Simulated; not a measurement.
**Quasiparticle gap of Ti2CO2 (MXene monolayer)**

How far does one-shot GW move the PBE gap of Ti2CO2 (MXene monolayer)?

Main program and level: unnamed code; PBE, then G0W0 on it, plane waves, PAW.

## 1. The starting structure

The cell holds 5 atoms: 1 C, 2 Ti and 2 O. Its edges and angles: a = 3.030 Å, b = 3.030 Å, c = 36.200 Å, α = 90.0°, β = 90.0°, γ = 120.0°. It derives from C1O2Ti2. Vacuum lies along c.

The start is a generated structure, not a measured one. At the settings of the band run the largest force is still 0.10 eV/Å. The Coulomb interaction is cut off across the vacuum.

## 2. Relaxation

A relaxation at this level of theory: leftover forces would pass straight into the levels.

This step: DFT, PBE-D3(BJ), plane waves, PAW; PAW set soft_1.

Input file input.yaml:

```yaml
crystal:
  lattice:
    - [3.03, 0.0, 0.0]
    - [-1.515, 2.6240569735, 0.0]
    - [0.0, 0.0, 36.2]
  atoms:
    - { symbol: C, position: [0.0, 0.0, 0.5] }
    - { symbol: Ti, position: [0.3333333333, 0.6666666667, 0.5359116022] }
    - { symbol: Ti, position: [0.6666666667, 0.3333333333, 0.4640883978] }
    - { symbol: O, position: [0.6666666667, 0.3333333333, 0.5621546961] }
    - { symbol: O, position: [0.3333333333, 0.6666666667, 0.4378453039] }
  periodic: [true, true, false]
kpoints:
  mp_grid: { grid: [9, 9, 1] }
hamiltonian:
  xc: pbe
  dispersion: d3bj
  pseudopotentials: { kind: paw, paw: { folder: soft_1 } }
scf:
  occupations: { method: fermi_dirac, width: 0.02 }
relax:
  f_tol: 0.01
  max_steps: 100
  cell: {}
output:
  write_density: true
  write_potential: true
  elf: true
  volumetric_format: npy
```

Launch:

```console
$ dft run input.yaml --threads 3 --pin off --max-ram 92160MiB --backend cuda --events-out ev --progress --plain --runs-dir out --devices 1 --max-vram 13GiB
```

Numbers of over 12 decimals in the logs are rounded to 6 here.

Output:

```text
GPUs: using 1 of 1 available (devices: 1).
Engine: dft, x86_64-unknown-linux-gnu
Pseudopotentials: kind: paw
Pseudopotential: C, paw, valence charge 4, recommended cutoff 420 eV (normal), soft_1/C.paw
Pseudopotential: Ti, paw, valence charge 12, recommended cutoff 420 eV (normal), soft_1/Ti.paw
Pseudopotential: O, paw, valence charge 6, recommended cutoff 420 eV (normal), soft_1/O.paw
Functional definition: PBE
  parameter kappa = 0.804
  parameter beta = 0.066725
  exchange = pbe_x(kappa = kappa, mu = beta*pi^2/3)
  correlation = pbe_c(beta = beta)
device memory: the entry about to start is reckoned to put 1.8 GiB on a device that reports 39.0 GiB free (of which the cap on the GPU budget leaves the run 13.0 GiB)
GPU FFT provider: cuFFT
GPU libraries: cuBLAS 13.8.2, cuFFT 12.4.0, cuSOLVER 12.3.4
Crystal: 5 atoms, lattice volume = 287.822 Å³
Basis set: ecut = 420 eV, 5557 PW (Γ), exchange–correlation on 48×48×486 points (8 copies of the dense FFT grid, shifted against one another)
Bands: 25, of which v1, the nominal top of the filled ones, is band 20 counted from 1 (19 counted from 0)
Symmetry: 12 space group operations
Space group: P-3m1 (ITA 164), of the structure as read, at distance tolerance 6.6e-5 Å
k-points: 12 of 81
Non-local potential: C, projectors of the file, l = 0: 2, l = 1: 2, l = 2: 1
Non-local potential: Ti, projectors of the file, l = 0: 3, l = 1: 2, l = 2: 3, l = 3: 1
Non-local potential: O, projectors of the file, l = 0: 2, l = 1: 2, l = 2: 1
PAW form: soft (Blöchl's): semilocal exchange-correlation on the pseudo side does not see the compensation charge
PAW one-centre angular grid: C, 110 points (default); XC on 64 Gauss nodes
PAW one-centre angular grid: Ti, 590 points (default); XC on 64 Gauss nodes
PAW one-centre angular grid: O, 110 points (default); XC on 64 Gauss nodes
Initial density: superposition of atomic densities (neutral atoms: chi_scale 0, normalization atom)
Initial wavefunctions: pseudopotential atomic-orbital guess
GPU buffer pool allocated for 139968 grid points (all kernels)
GPU transforms: local potential and band sums: pruned to the plane-wave sphere, on 24×24×243
Functional: x = pbe(κ = 0.804, μ = 0.219515), c = pbe(β = 0.066725)
SCF iter   1: F=—  HF=-6398.685535 eV  |F-HF|=—  |Δ(HF+E_count)|=         —  Δρ=9.51e-2  dr2=3.11e1  ethr=3.10e-3  ⟨swp⟩=11.4  Hψ=2145  notcnv=0
preconditioner: auto → Resta (q_TF=auto, 1.964 Å⁻¹)  ε∞=1.9  [insulator: Δε(μ)=2.797 eV  Ē_g=11.055 eV  σ=0.020 eV  W_gap=1.00  n_scr=22 (ndim 8)  ℏωp=10.7 eV  f_vac=0.778  D(μ)=0.00/eV (n_scr^D=0)  ε∞_Penn≈1.9  vacuum switching on, ρ_ref=8.9e-3 e/Å³]
SCF iter   2: F=—  HF=-6396.921591 eV  |F-HF|=—  |Δ(HF+E_count)|=    1.76e0  Δρ=1.23e-1  dr2=4.94e1  ethr=3.10e-3  ⟨swp⟩=6.0  Hψ=1107  notcnv=0  defer=12
preconditioner: auto → LDOS  [insulator: Δε(μ)=0.083 eV  Ē_g=6.947 eV  σ=0.020 eV  W_gap=0.73  n_scr=22 (ndim 8)  ℏωp=10.7 eV  f_vac=0.784  D(μ)=1.68/eV (n_scr^D=10)  ε∞_Penn≈3.4  β→1.0]
SCF iter   3: F=—  HF=-6391.740298 eV  |F-HF|=—  |Δ(HF+E_count)|=    5.18e0  Δρ=1.64e-2  dr2=1.03e0  ethr=3.10e-3  ⟨swp⟩=5.3  Hψ=931  notcnv=0
SCF iter   4: F=—  HF=-6391.592106 eV  |F-HF|=—  |Δ(HF+E_count)|=   1.48e-1  Δρ=9.75e-3  dr2=3.03e-1  ethr=2.59e-3  ⟨swp⟩=2.9  Hψ=547  notcnv=0
SCF iter   5: F=—  HF=-6391.586121 eV  |F-HF|=—  |Δ(HF+E_count)|=   5.99e-3  Δρ=6.50e-3  dr2=1.69e-1  ethr=7.58e-4  ⟨swp⟩=4.5  Hψ=736  notcnv=0
SCF iter   6: F=—  HF=-6391.554458 eV  |F-HF|=—  |Δ(HF+E_count)|=   3.17e-2  Δρ=2.78e-3  dr2=2.26e-2  ethr=4.23e-4  ⟨swp⟩=2.8  Hψ=581  notcnv=0
SCF iter   7: F=—  HF=-6391.551771 eV  |F-HF|=—  |Δ(HF+E_count)|=   2.69e-3  Δρ=8.04e-4  dr2=1.16e-3  ethr=5.66e-5  ⟨swp⟩=4.0  Hψ=706  notcnv=0
SCF iter   8: F=—  HF=-6391.551263 eV  |F-HF|=—  |Δ(HF+E_count)|=   5.08e-4  Δρ=3.50e-4  dr2=1.87e-4  ethr=2.91e-6  ⟨swp⟩=3.8  Hψ=831  notcnv=0
SCF iter   9: F=—  HF=-6391.551023 eV  |F-HF|=—  |Δ(HF+E_count)|=   2.41e-4  Δρ=1.69e-4  dr2=6.34e-5  ethr=4.68e-7  ⟨swp⟩=3.1  Hψ=729  notcnv=0
SCF iter  10: F=—  HF=-6391.551465 eV  |F-HF|=—  |Δ(HF+E_count)|=   4.43e-4  Δρ=4.81e-5  dr2=3.81e-6  ethr=1.58e-7  ⟨swp⟩=3.9  Hψ=705  notcnv=0
SCF iter  11: F=-6391.551464 eV  HF=-6391.551464 eV  |F-HF|=1.74e-8  |Δ(HF+E_count)|=   1.56e-6  Δρ=5.03e-6  dr2=4.48e-8  ethr=2.50e-10  ⟨swp⟩=14.0  Hψ=3340  notcnv=0
SCF 1 converged in 11 iterations: F = -6391.551464 eV  dr2 = 4.48e-8
  greatest PAW one-centre occupation: 0.999 electrons in one spin orbital (limit 2), on the Ti atom at site 2 (counted from 0), in its partial waves of l = 0
relax step   1: F+E_penalty+E_count = -6391.55146359 eV  Δ(F+E_penalty+E_count) = +0.000e0 eV  max|allowed force component| = 6.889e-1 eV/Å  Δτ_max = 0.0000 Å  P = -4.284 N/m  Ω = 287.822 Å³  fix = [c, alpha, beta]  reactions: c +0.000 N/m  (11 SCF iters, dr2 threshold 1.00e-7 eV, accepted)
[...]
relax step   2: F+E_penalty+E_count = -6391.58660865 eV  Δ(F+E_penalty+E_count) = -3.515e-2 eV  max|allowed force component| = 2.431e-1 eV/Å  Δτ_max = 0.0324 Å  P = -1.674 N/m  Ω = 286.020 Å³  energy of the carried Pulay correction = +7.500e-4 eV  fix = [c, alpha, beta]  reactions: c -0.000 N/m  (7 SCF iters, dr2 threshold 5.00e-7 eV, accepted)
[...]
relax step   3: F+E_penalty+E_count = -6391.59106092 eV  Δ(F+E_penalty+E_count) = -4.452e-3 eV  max|allowed force component| = 1.221e-1 eV/Å  Δτ_max = 0.0123 Å  P = +0.599 N/m  Ω = 283.128 Å³  energy of the carried Pulay correction = +1.964e-3 eV  fix = [c, alpha, beta]  reactions: c +0.000 N/m  (7 SCF iters, dr2 threshold 5.00e-7 eV, accepted)
[...]
relax step   4: F+E_penalty+E_count = -6391.59193008 eV  Δ(F+E_penalty+E_count) = -8.692e-4 eV  max|allowed force component| = 4.880e-3 eV/Å  Δτ_max = 0.0075 Å  P = -0.011 N/m  Ω = 284.152 Å³  energy of the carried Pulay correction = +1.533e-3 eV  fix = [c, alpha, beta]  reactions: c -0.000 N/m  (6 SCF iters, dr2 threshold 5.00e-7 eV, accepted)
[...]
relax step   5: F+E_penalty+E_count = -6391.59050617 eV  Δ(F+E_penalty+E_count) = +1.424e-3 eV  max|allowed force component| = 5.399e-3 eV/Å  Δτ_max = 0.0000 Å  P = -0.052 N/m  Ω = 284.152 Å³  fix = [c, alpha, beta]  reactions: c -0.000 N/m  stress off target by 5.18e-2 N/m on what of the cell is left free  SCF on the basis re-selected at this cell (its energy is not comparable with the rows above)  (8 SCF iters)
[...]
relax step   6: F+E_penalty+E_count = -6391.59053585 eV  Δ(F+E_penalty+E_count) = -2.968e-5 eV  max|allowed force component| = 1.579e-3 eV/Å  Δτ_max = 0.0002 Å  P = +0.006 N/m  Ω = 284.088 Å³  energy of the carried Pulay correction = +2.630e-5 eV  fix = [c, alpha, beta]  reactions: c +0.000 N/m  (6 SCF iters, dr2 threshold 3.19e-9 eV, accepted)
[...]
relax step   7: F+E_penalty+E_count = -6391.59050536 eV  Δ(F+E_penalty+E_count) = +3.049e-5 eV  max|allowed force component| = 1.582e-3 eV/Å  Δτ_max = 0.0000 Å  P = +0.005 N/m  Ω = 284.088 Å³  fix = [c, alpha, beta]  reactions: c +0.000 N/m  stress off target by 5.34e-3 N/m on what of the cell is left free  SCF on the basis re-selected at this cell (its energy is not comparable with the rows above)  (6 SCF iters)
basis re-selected at this cell: Δ(F+E_penalty+E_count) = +3.049e-5 eV, ΔP = -0.000 N/m vs the last step (what re-selecting the basis moved, of the pressure what is left beyond the Pulay correction that the steps carried, after the strain that the cell walked since its last selection, with what the two solves' SCF thresholds leave and, on support functions, any second-order correction that the steps lacked; it is no m [...]
WARN: The output density's exchange-correlation potential varies sharply where the density is thin. Do not read a vacuum level from v_tot or v_xc, or from such a field of the output density. On a cell that repeats whose density bears no net charge and no dipole along the vacuum's axis use v_es (v_loc + v_h of the components); under efield.dipole_correction with no amplitude use v_es + v_field, which holds any externa [...]
SCF converged after 6 iterations
Free energy (F): -6391.590505 eV
Harris-Foulkes:  -6391.590505 eV  (|F-HF|=7.28e-11)
Internal energy: -6391.590495 eV  (E = F + TS)
E sigma→0 (E₀):  -6391.590500 eV
Entropy (-TS):   -0.000010 eV (-0.002 meV/atom)
Fermi energy:    -5.684859 eV
--- Per-component energies (eV) ---
  E_band       = -1036.443751
  E_kinetic    = 982.901191
  E_local      = -134574.513824  (includes V_loc(G=0)·N_el)
  E_nonlocal   = 244.545691
  E_hartree    = 66640.493287
  E_xc         = -424.967484
  E_vxc        = -534.898469  (∫ρ·V_xc dr)
  E_paw        = -2505.616158  (= ΣΔE_a)
  E_vpaw       = -435.466229  (= ΣTr[D̂ρ^β])
  E_aug_tail   = 0.001440  (compensation charges beyond the density's cutoff)
  E_ewald      = 63246.737449
  E_disp       = -1.172088  (pairwise vdW)
  E_smearing   = -0.000010  (= −TS)
  E_closure    = -0.000000  (closes the sum)
  Σ components = -6391.590505   (vs F -6391.590505, Δ=0.00e0)
--- Forces (eV/Å), atoms counted from 1 ---
  atom   1  C      0.00000000     0.00000000     0.00000000
  atom   2  Ti    -0.00000000    -0.00000000     0.00158200
  atom   3  Ti     0.00000000     0.00000000    -0.00158200
  atom   4  O      0.00000000    -0.00000000    -0.00057206
  atom   5  O     -0.00000000     0.00000000     0.00057206
  max |Σ_I F_I| component: 6.94e-18 eV/Å
--- 2D stress c σ (N/m, compression-positive) ---
        0.005338       0.000000       0.000000
       -0.000000       0.005338      -0.000000
        0.000000      -0.000000       0.000000
  P = ½ c Tr σ = 0.0053 N/m
--- Band table (eV; the first three rows and the last of 12) ---
  k-point 0: bands = [... 16 lower, -10.3484, -6.9724, -5.8338, -5.8338, -5.1739, -5.1739, -4.3456, -4.3456, ... 1 higher]
  k-point 1: bands = [... 16 lower, -10.0581, -6.9807, -6.7971, -6.5101, -5.0261, -4.5782, -4.3489, -4.2141, ... 1 higher]
  k-point 2: bands = [... 16 lower, -9.7348, -8.4594, -7.1564, -7.0768, -5.2126, -4.4011, -4.0481, -3.5436, ... 1 higher]
  k-point 11: bands = [... 16 lower, -9.9219, -9.0072, -8.7019, -8.7019, -4.6457, -4.2170, -4.2170, -3.3946, ... 1 higher]
  the weakly bound empty levels are not read free of the cell's end (no_gap_told)
--- Relaxed structure (5 steps of the walk, 5 accepted, 2 SCFs on fresh bases) ---
  F+E_penalty+E_count = -6391.59050536 eV   max|allowed force component| = 1.582e-3 eV/Å   (the final SCF, on the basis selected at the relaxed cell)
  cell:  # Å, volume = 284.0878 Å³
    - [3.010279, 0.0, 0]
    - [-1.505139, 2.606978, 0]
    - [0, 0, 36.2]
  atoms:
    - { symbol: C, position: [0, 0, 0.500000] }
    - { symbol: Ti, position: [0.333333, 0.666667, 0.535949] }
    - { symbol: Ti, position: [0.666667, 0.333333, 0.464051] }
    - { symbol: O, position: [0.666667, 0.333333, 0.561197] }
    - { symbol: O, position: [0.333333, 0.666667, 0.438803] }
```

The job ended after 20 s (1 × NVIDIA H100 80GB HBM3 (shared by 6 runs) with 3 threads of AMD EPYC 7R13 (Zen 3), shared host; peak memory 1 GiB; 16 s of CPU time).

Step by step:

| step | energy less that of the first step (eV) | largest force component (eV/Å) | volume (Å³) |
| --- | --- | --- | --- |
| 1 | 0.0000 | 0.6889 | 287.82 |
| 2 | -0.0351 | 0.2431 | 286.02 |
| 3 | -0.0396 | 0.1221 | 283.13 |
| 4 | -0.0405 | 0.0049 | 284.15 |
| 5* | -0.0390 | 0.0054 | 284.15 |
| 6 | -0.0391 | 0.0016 | 284.09 |
| 7* | -0.0390 | 0.0016 | 284.09 |

Relaxation steps marked * repeat the geometry before them on a plane-wave basis chosen anew for their cell, so energy and pressure can jump there.

Forces are held to the 12 operations that the run works with; a distortion that breaks them can't arise in this run.

| cell as run | before | after | change |
| --- | --- | --- | --- |
| a (Å) | 3.030 | 3.010 | -0.7 % |
| b (Å) | 3.030 | 3.010 | -0.7 % |

The atoms that moved most (Å, along periodic axes as changes of fractional coordinates times the final cell, across vacuum about the mean position):

| atom | dx | dy | dz | length |
| --- | --- | --- | --- | --- |
| O4 | 0.000 | 0.000 | -0.035 | 0.035 |
| O5 | 0.000 | 0.000 | 0.035 | 0.035 |

The relaxed structure:

```xyz
5
Lattice="3.0103 0.0000 0.0000 -1.5051 2.6070 0.0000 0.0000 0.0000 36.2000" Properties=species:S:1:pos:R:3
C     0.0000    0.0000   18.1000
Ti    0.0000    1.7380   19.4013
Ti    1.5051    0.8690   16.7987
O     1.5051    0.8690   20.3153
O     0.0000    1.7380   15.8847
```

## 3. Bands along the symmetry lines

Levels along a band path, at the cheap level, show where the edges lie and whether the meshes to come will hold them.

This step: DFT, PBE, plane waves, PAW; PAW set soft_1.

The cell differs from the one that the last finished run ended in (c 36.200 → 32.100 Å).

Input file input.yaml:

```yaml
crystal:
  lattice:
    - [3.0102786334, 0.0, 0.0]
    - [-1.5051393167, 2.606977769, 0.0]
    - [0.0, 0.0, 32.1]
  atoms:
    - { symbol: C, position: [0.0, 0.0, 0.5] }
    - { symbol: Ti, position: [0.3333333333, 0.6666666667, 0.5405404827] }
    - { symbol: Ti, position: [0.6666666667, 0.3333333333, 0.4594595173] }
    - { symbol: O, position: [0.6666666667, 0.3333333333, 0.5690138949] }
    - { symbol: O, position: [0.3333333333, 0.6666666667, 0.4309861051] }
  periodic: [true, true, false]
kpoints:
  mp_grid: { grid: [9, 9, 1] }
  band_path:
    path:
      - [0, 0, 0]
      - [0.5, 0, 0]
      - [0.3333333333333, 0.3333333333333, 0]
      - [0, 0, 0]
    npoints: 10
hamiltonian:
  xc: pbe
  pseudopotentials: { kind: paw, paw: { folder: soft_1 } }
scf:
  occupations: { method: fermi_dirac, width: 0.02 }
  n_extra_bands: 5
output:
  eigenvalues: true
  forces: true
  stress: true
  write_density: true
  write_potential: true
  elf: true
  volumetric_format: npy
```

Output:

```text
[...]
GPUs: using 1 of 1 available (devices: 1).
[...]
GPU FFT provider: cuFFT
GPU libraries: cuBLAS 13.8.2, cuFFT 12.4.0, cuSOLVER 12.3.4
Crystal: 5 atoms, lattice volume = 251.912 Å³
Basis set: ecut = 420 eV, 4763 PW (Γ), exchange–correlation on 48×48×432 points (8 copies of the dense FFT grid, shifted against one another)
Bands: 25, of which v1, the nominal top of the filled ones, is band 20 counted from 1 (19 counted from 0)
Symmetry: 12 space group operations
[...]
k-points: 12 of 81
[...]
GPU buffer pool allocated for 124416 grid points (all kernels)
[...]
SCF iter   1: F=—  HF=-6397.643083 eV  |F-HF|=—  |Δ(HF+E_count)|=         —  Δρ=1.02e-1  dr2=3.10e1  ethr=3.10e-3  ⟨swp⟩=11.3  Hψ=2144  notcnv=0
[...]
SCF iter  11: F=-6390.418441 eV  HF=-6390.418441 eV  |F-HF|=1.09e-8  |Δ(HF+E_count)|=   1.55e-7  Δρ=2.99e-6  dr2=2.00e-8  ethr=2.50e-10  ⟨swp⟩=19.0  Hψ=3882  notcnv=0
SCF 1 converged in 11 iterations: F = -6390.418441 eV  dr2 = 2.00e-8
[...]
NSCF: frozen V_eff on 31 k-points, pencils in batches of 32, up to order 112
[...]
SCF converged after 11 iterations
Free energy (F): -6390.418441 eV
[...]
Internal energy: -6390.418430 eV  (E = F + TS)
E sigma→0 (E₀):  -6390.418435 eV
Entropy (-TS):   -0.000010 eV (-0.002 meV/atom)
Fermi energy:    -5.684760 eV
[...]
--- Forces (eV/Å), atoms counted from 1 ---
  atom   1  C     -0.00000000    -0.00000000     0.00000000
  atom   2  Ti     0.00000000    -0.00000000     0.10205408
  atom   3  Ti     0.00000000     0.00000000    -0.10205408
  atom   4  O     -0.00000000    -0.00000000     0.04984584
  atom   5  O      0.00000000     0.00000000    -0.04984584
  max |Σ_I F_I| component: 8.33e-17 eV/Å
--- 2D stress c σ (N/m, compression-positive) ---
        2.536971       0.000000       0.000000
        0.000000       2.536971       0.000000
        0.000000       0.000000       0.000000
  P = ½ c Tr σ = 2.5370 N/m
--- Band table (eV; the first three rows and the last of 12) ---
  k-point 0: bands = [... 16 lower, -10.3483, -6.9724, -5.8337, -5.8337, -5.1737, -5.1737, -4.3454, -4.3454, ... 1 higher]
  k-point 1: bands = [... 16 lower, -10.0581, -6.9805, -6.7970, -6.5100, -5.0259, -4.5780, -4.3487, -4.2139, ... 1 higher]
  k-point 2: bands = [... 16 lower, -9.7347, -8.4593, -7.1563, -7.0767, -5.2124, -4.4009, -4.0479, -3.5434, ... 1 higher]
  k-point 11: bands = [... 16 lower, -9.9218, -9.0071, -8.7019, -8.7019, -4.6455, -4.2169, -4.2169, -3.3944, ... 1 higher]
```

It took 13 s on 1 × NVIDIA H100 80GB HBM3 (shared by 6 runs) with 3 threads; peak memory 0.99 GiB.

The column dr2 measures how far the density is from self-consistency, as an energy; F and HF (Harris–Foulkes) agree once it is small.

This step gave:

| Property | Result |
| --- | --- |
| filled bands | 20 |
| gap | 0.3037 eV |
| valence top at | Γ |
| conduction bottom at | M |
| least direct gap | 0.6600 eV |
| cell height | 32.10 Å |
| thickness between outer atoms | 4.431 Å |
| ionisation potential (top face) | 5.834 eV |
| electron affinity (top face) | 5.530 eV |

The gap is indirect, with the least direct gap 0.36 eV higher.

Electronic bands along the path, in eV, zero at the top of the highest nominally filled band:

| point | band 17 | band 18 | band 19 | band 20 | band 21 | band 22 | band 23 | band 24 |
| --- | --- | --- | --- | --- | --- | --- | --- | --- |
| Γ | -4.51 | -1.14 | 0.00 | 0.00 | 0.66 | 0.66 | 1.49 | 1.49 |
| halfway | -3.94 | -2.87 | -1.42 | -1.41 | 0.59 | 1.49 | 1.81 | 2.41 |
| M | -4.08 | -3.59 | -1.89 | -1.52 | 0.30 | 1.59 | 2.23 | 2.27 |
| halfway | -4.13 | -3.43 | -2.49 | -2.18 | 0.88 | 1.61 | 1.92 | 2.39 |
| K | -4.09 | -3.17 | -2.87 | -2.87 | 1.19 | 1.62 | 1.62 | 2.44 |
| halfway | -3.91 | -2.87 | -2.16 | -1.58 | 0.80 | 1.66 | 1.90 | 2.23 |
| Γ | -4.51 | -1.14 | 0.00 | 0.00 | 0.66 | 0.66 | 1.49 | 1.49 |

Electrostatic potential energy in the ca plane at fractional y = 0.333, with atoms of Ti and O within 0.2 Å of it. With pseudopotentials it is smooth inside the atoms' cores, unlike the true potential.

Values in eV, 5 rows by 16 columns, each cell a mean:
```
  0   0   0   0   0  -1 -13 -37 -13  -6 -16 -13   0   0   0   0
  0   0   0   0   0  -2 -21 -44 -20  -5 -29 -28   0   0   0   0
  0   0   0   0   0  -1 -13 -37 -13  -7 -17 -13   0   0   0   0
  0   0   0   0   0  -1  -6 -11  -7 -13 -16  -3   0   0   0   0
  0   0   0   0   0  -1  -5 -10  -7 -13 -16  -3   0   0   0   0
```
Columns run along c (16.0 Å, from fractional 0.23 to 0.73 of the cell; values clipped at the 3rd and 97th percentile), rows up along a (3.0 Å). Atoms in or near the plane, at fractional coordinates: Ti at (0.46, 0.67), O at (0.57, 0.67).

ELF in the ca plane at fractional y = 0.333, with atoms of Ti and O within 0.2 Å of it. It is the smooth field of the valence electrons, not physical close to the nuclei.

Values, 5 rows by 16 columns, each cell a mean:
```
0.00 0.00 0.00 0.00 0.00 0.06 0.18 0.53 0.30 0.21 0.55 0.74 0.22 0.01 0.00 0.00
0.00 0.00 0.00 0.00 0.00 0.01 0.24 0.70 0.24 0.16 0.64 0.72 0.32 0.01 0.00 0.00
0.00 0.00 0.00 0.00 0.00 0.07 0.20 0.53 0.29 0.20 0.55 0.73 0.22 0.01 0.00 0.00
0.00 0.00 0.00 0.00 0.01 0.24 0.55 0.20 0.60 0.33 0.17 0.23 0.04 0.00 0.00 0.00
0.00 0.00 0.00 0.00 0.01 0.25 0.57 0.19 0.61 0.33 0.14 0.21 0.03 0.00 0.00 0.00
```
Columns run along c (16.0 Å, from fractional 0.23 to 0.73 of the cell), rows up along a (3.0 Å). Atoms in or near the plane, at fractional coordinates: Ti at (0.46, 0.67), O at (0.57, 0.67).

[end of part 1 of 2]

[Paths, hosts, dates, memory and timing lines, banners, echoed tables and standing remarks are left out of the program output.]

[Logs are printed without paths, hosts, clocks, repeated set-up lines and the standing remarks that a program may print on its own settings, such as how far it seeks lower states.]

[Runs of the session that timed out or met a known fault of the program may be left out.]

[Cells called generated may have been cut or substituted from an entry of the Crystallography Open Database or the Materials Project.]

[Hosts, paths, dates, database ids (printed as entryN), source tags and the programs' standing remarks are cut or masked in the printed files.]
